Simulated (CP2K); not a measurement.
# Near-edge X-ray absorption of 2-mercaptothiophene by TDDFT, part 3 of 3

Where do the core excitations of 2-mercaptothiophene lie (S L₂,₃ edge), and which settings decide that?

CP2K 2026.2; core excitations of 2-mercaptothiophene by linear-response TDDFT with core-valence separation.

So far. Step 5 (Another functional, S L₂,₃ edge): The lowest line over the strength cut lies at 154.60 eV, against 163.56 eV (PBEh(45%), aug-cc-pVDZ). Step 6 (Another basis, S L₂,₃ edge): The lowest line over the strength cut lies at 162.80 eV, against 163.56 eV (PBEh(45%), aug-cc-pVDZ).

**7. A changed run, S L₂,₃ edge**

Level of this step: core excitations by linear-response TDDFT with core-valence separation, all-electron GAPW, PBEh(45%), spin-orbit coupling (CP2K).

In this try the input is made faulty on purpose, to show what that does.

Input file run.inp:

```
&GLOBAL
  PROJECT mol
  RUN_TYPE ENERGY
  PRINT_LEVEL LOW
  PREFERRED_DIAG_LIBRARY SCALAPACK
&END GLOBAL
&FORCE_EVAL
  &DFT
    BASIS_SET_FILE_NAME EMSL_BASIS_SETS
    POTENTIAL_FILE_NAME POTENTIAL
    AUTO_BASIS RI_XAS MEDIUM
    CHARGE 0
    &MGRID
      CUTOFF 300
      REL_CUTOFF 50
      NGRIDS 5
    &END MGRID
    &QS
      METHOD GAPW
    &END QS
    &POISSON
      PERIODIC NONE
      PSOLVER WAVELET
    &END POISSON
    &SCF
      SCF_GUESS ATOMIC
      EPS_SCF 1.0E-07
      MAX_SCF 60
    &END SCF
    &RELATIVISTIC
      METHOD ZORA
      ZORA_TYPE MP
      TRANSFORMATION ATOM
    &END RELATIVISTIC
    &XC
      &XC_FUNCTIONAL
        &HYB_GGA_XC_PBEH
          _BETA 0.45
        &END HYB_GGA_XC_PBEH
      &END XC_FUNCTIONAL
      &HF
        FRACTION 0.45
        &MEMORY
          MAX_MEMORY 4800
        &END MEMORY
      &END HF
    &END XC
    &XAS_TDP
      &DONOR_STATES
        DEFINE_EXCITED BY_INDEX
        ATOM_LIST 1 6
        STATE_TYPES 2p 2p
        N_SEARCH 14
        LOCALIZE
      &END DONOR_STATES
      TAMM_DANCOFF T
      N_EXCITED 16
      EXCITATIONS RCS_SINGLET
      EXCITATIONS RCS_TRIPLET
      SOC
      GRID S 150 200
      &KERNEL
        RI_REGION 3
        &XC_FUNCTIONAL
          &HYB_GGA_XC_PBEH
            _BETA 0.45
          &END HYB_GGA_XC_PBEH
        &END XC_FUNCTIONAL
        &EXACT_EXCHANGE
          FRACTION 0.45
        &END EXACT_EXCHANGE
      &END KERNEL
    &END XAS_TDP
    &LOCALIZE
    &END LOCALIZE
  &END DFT
  &SUBSYS
    &CELL
      ABC 8 8 8
      PERIODIC NONE
    &END CELL
    &TOPOLOGY
      &CENTER_COORDINATES
      &END CENTER_COORDINATES
    &END TOPOLOGY
    &COORD
      S     2.705671   -0.095886   -0.129482
      C     0.954988    0.042393   -0.037434
      C     0.059721   -1.007913   -0.099618
      C    -1.294388   -0.577507    0.001554
      C    -1.418034    0.784423    0.138109
      S     0.126711    1.550945    0.144890
      H     2.968855    1.223243   -0.012043
      H     0.362881   -2.046238   -0.214559
      H    -2.146511   -1.253295   -0.027315
      H    -2.319894    1.379834    0.235899
    &END COORD
    &KIND S
      BASIS_SET aug-cc-pVDZ
      POTENTIAL ALL
    &END KIND
    &KIND C
      BASIS_SET aug-cc-pVDZ
      POTENTIAL ALL
    &END KIND
    &KIND H
      BASIS_SET aug-cc-pVDZ
      POTENTIAL ALL
    &END KIND
  &END SUBSYS
&END FORCE_EVAL
```

Started as:

```bash
OMP_NUM_THREADS=2 cp2k.psmp -i run.inp -o run.out
```

Numbers of over 12 decimals in the logs are rounded to 6 here.

What it wrote:

```text
[banner, memory and clock lines left out]
 [... set-up lines ...]
 [... banner ...]
 TOTAL NUMBERS AND MAXIMUM NUMBERS
  Total number of            - Atomic kinds:                                   3
                             - Atoms:                                         10
                             - Shell sets:                                    68
                             - Shells:                                        78
                             - Primitive Cartesian functions:                144
                             - Cartesian basis functions:                    194
                             - Spherical basis functions:                    182
  Maximum angular momentum of the orbital basis functions:                     2
 SCF PARAMETERS         Density guess:                                    ATOMIC
                        max_scf:                                              60
                        max_scf_history:                                       0
                        max_diis:                                              4
                        eps_scf:                                        1.00E-07
                        eps_scf_history:                                0.00E+00
                        eps_diis:                                       1.00E-01
                        eps_eigval:                                     1.00E-05
                        level_shift [a.u.]:                             0.000000
                        Mixing method:                           DIRECT_P_MIXING
                        No outer SCF
 Extrapolation method: initial_guess
 Number of electrons:                                                         60
 Number of occupied orbitals:                                                 30
 Number of molecular orbitals:                                                30
 Number of orbital functions:                                                182
 Number of independent orbital functions:                                    182
 SCF WAVEFUNCTION OPTIMIZATION
  Step     Update method      Time    Convergence         Total energy    Change
 *** WARNING in pw/ps_wavelet_methods.F:234 :: Density non-zero on the ***
 *** edges of the unit cell: wrong results in WAVELET solver           ***
     1 P_Mix/Diag. 0.40E+00   13.0     3.92047896      -955.7695825572 -9.56E+02
 *** WARNING in pw/ps_wavelet_methods.F:234 :: Density non-zero on the ***
 *** edges of the unit cell: wrong results in WAVELET solver           ***
     2 P_Mix/Diag. 0.40E+00    1.2    83.13131391      -954.8569897560  9.13E-01
 *** WARNING in pw/ps_wavelet_methods.F:234 :: Density non-zero on the ***
 *** edges of the unit cell: wrong results in WAVELET solver           ***
     3 P_Mix/Diag. 0.40E+00    1.2   134.52159830      -954.4334967207  4.23E-01
 *** WARNING in pw/ps_wavelet_methods.F:234 :: Density non-zero on the ***
 *** edges of the unit cell: wrong results in WAVELET solver           ***
     4 P_Mix/Diag. 0.40E+00    1.2   180.99185075      -954.2254230525  2.08E-01
[...]
41 P_Mix/Diag. 0.40E+00    1.2     0.08468600      -954.0692406522 -8.26E-08
[...]
42 DIIS/Diag.  0.61E-05    1.2     0.11086151      -954.0692407037 -5.15E-08
[...]
43 P_Mix/Diag. 0.40E+00    1.2     0.00325812      -954.0692407810 -7.74E-08
[...]
44 DIIS/Diag.  0.20E-06    1.2     0.00217624      -954.0692407803  7.59E-10
[...]
45 DIIS/Diag.  0.37E-06    1.2     0.00060384      -954.0692407818 -1.51E-09
[...]
46 DIIS/Diag.  0.24E-06    1.2     0.00030494      -954.0692407805  1.26E-09
[...]
*** WARNING in pw/ps_wavelet_methods.F:234 :: Density non-zero on the ***
 *** edges of the unit cell: wrong results in WAVELET solver           ***
    59 DIIS/Diag.  0.59E-09    1.2     0.00001796      -954.0692407833 -1.16E-09
 *** WARNING in pw/ps_wavelet_methods.F:234 :: Density non-zero on the ***
 *** edges of the unit cell: wrong results in WAVELET solver           ***
    60 DIIS/Diag.  0.64E-09    1.2     0.00001040      -954.0692407828  5.29E-10
  Leaving inner SCF loop after reaching    60 steps.
  Electronic density on regular grids:        -38.7156329674       21.2843670326
  Core density on regular grids:               60.0000000000       -0.0000000000
  Hard and soft densities (Lebedev):         -551.7688887978     -530.4845226323
  Total Rho_soft + Rho1_hard - Rho1_soft      -59.9999991329
  Total charge density (r-space):               0.0000008671
  Total Rho_soft + Rho0_soft (g-space):         0.0000011609
  Overlap energy of the core charge distribution:               7.5414e-06
  Self energy of the core charge distribution:               -465.979867
  Core Hamiltonian energy:                                   -488.140552
  Hartree energy:                                             141.802303
  Exchange-correlation energy:                                -10.966958
  Hartree-Fock Exchange energy:                               -32.252513
  GAPW| Exc from hard and soft atomic rho1:                   -30.550130
  GAPW| local Eh = 1 center integrals:                        -67.981531
  Total energy:                                              -954.069241
 *******************************************************************************
 *   ___                                                                       *
 *  /   \                                                                      *
 * [ABORT]                                                                     *
 *  \___/     SCF run NOT converged. To continue the calculation regardless,   *
 *    |             please set the keyword IGNORE_CONVERGENCE_FAILURE.         *
 *  O/|                                                                        *
 * /| |                                                                        *
 * / \                                                            qs_scf.F:702 *
 *******************************************************************************
```

It took 87 s on 2 threads of Arm Neoverse V2, shared host; peak memory 1.1 GiB.

No converged result was reached; the numbers in the log don't describe the system.

The fault put into the input: the box is far too small for the diffuse states.

**8. The S L₂,₃ edge level by level**

```tsv
level	exact exchange (%)	S1 (eV)	S6 (eV)
PBE	0	154.7	155.1
PBEh(45%)	45	163.7	164.3
PBEh(45%) + GW2X	45	167.1	167.2
```

First maxima of the broadened partial spectra.

**9. What came out**

```yaml
s_l_edge_leading_lines_pbeh_45_gw2x: S1 168.29 eV and S6 169.13 eV
```

**Reading.** At PBEh(45%) + GW2X the leading lines run from S1 (bonded to C and H) to S6 (bonded to 2 C) over 0.84 eV. Lines are vertical, at one geometry, with no vibrational structure. GW2X ionisation energies and lines can be off by 1 to 2 eV either way, and a good line position may hide errors that cancel. Rydberg lines, and the discretised continuum above threshold, depend on the basis and the box.

[Banner, clock and machine lines of the logs are left out without a mark of their own.]

[Logs are printed without paths, hosts, clocks, repeated set-up lines and the standing remarks that a program may print on its own settings, such as how far it seeks lower states.]

[Hosts, paths, dates, database ids (printed as entryN), source tags and the programs' standing remarks are cut or masked in the printed files.]
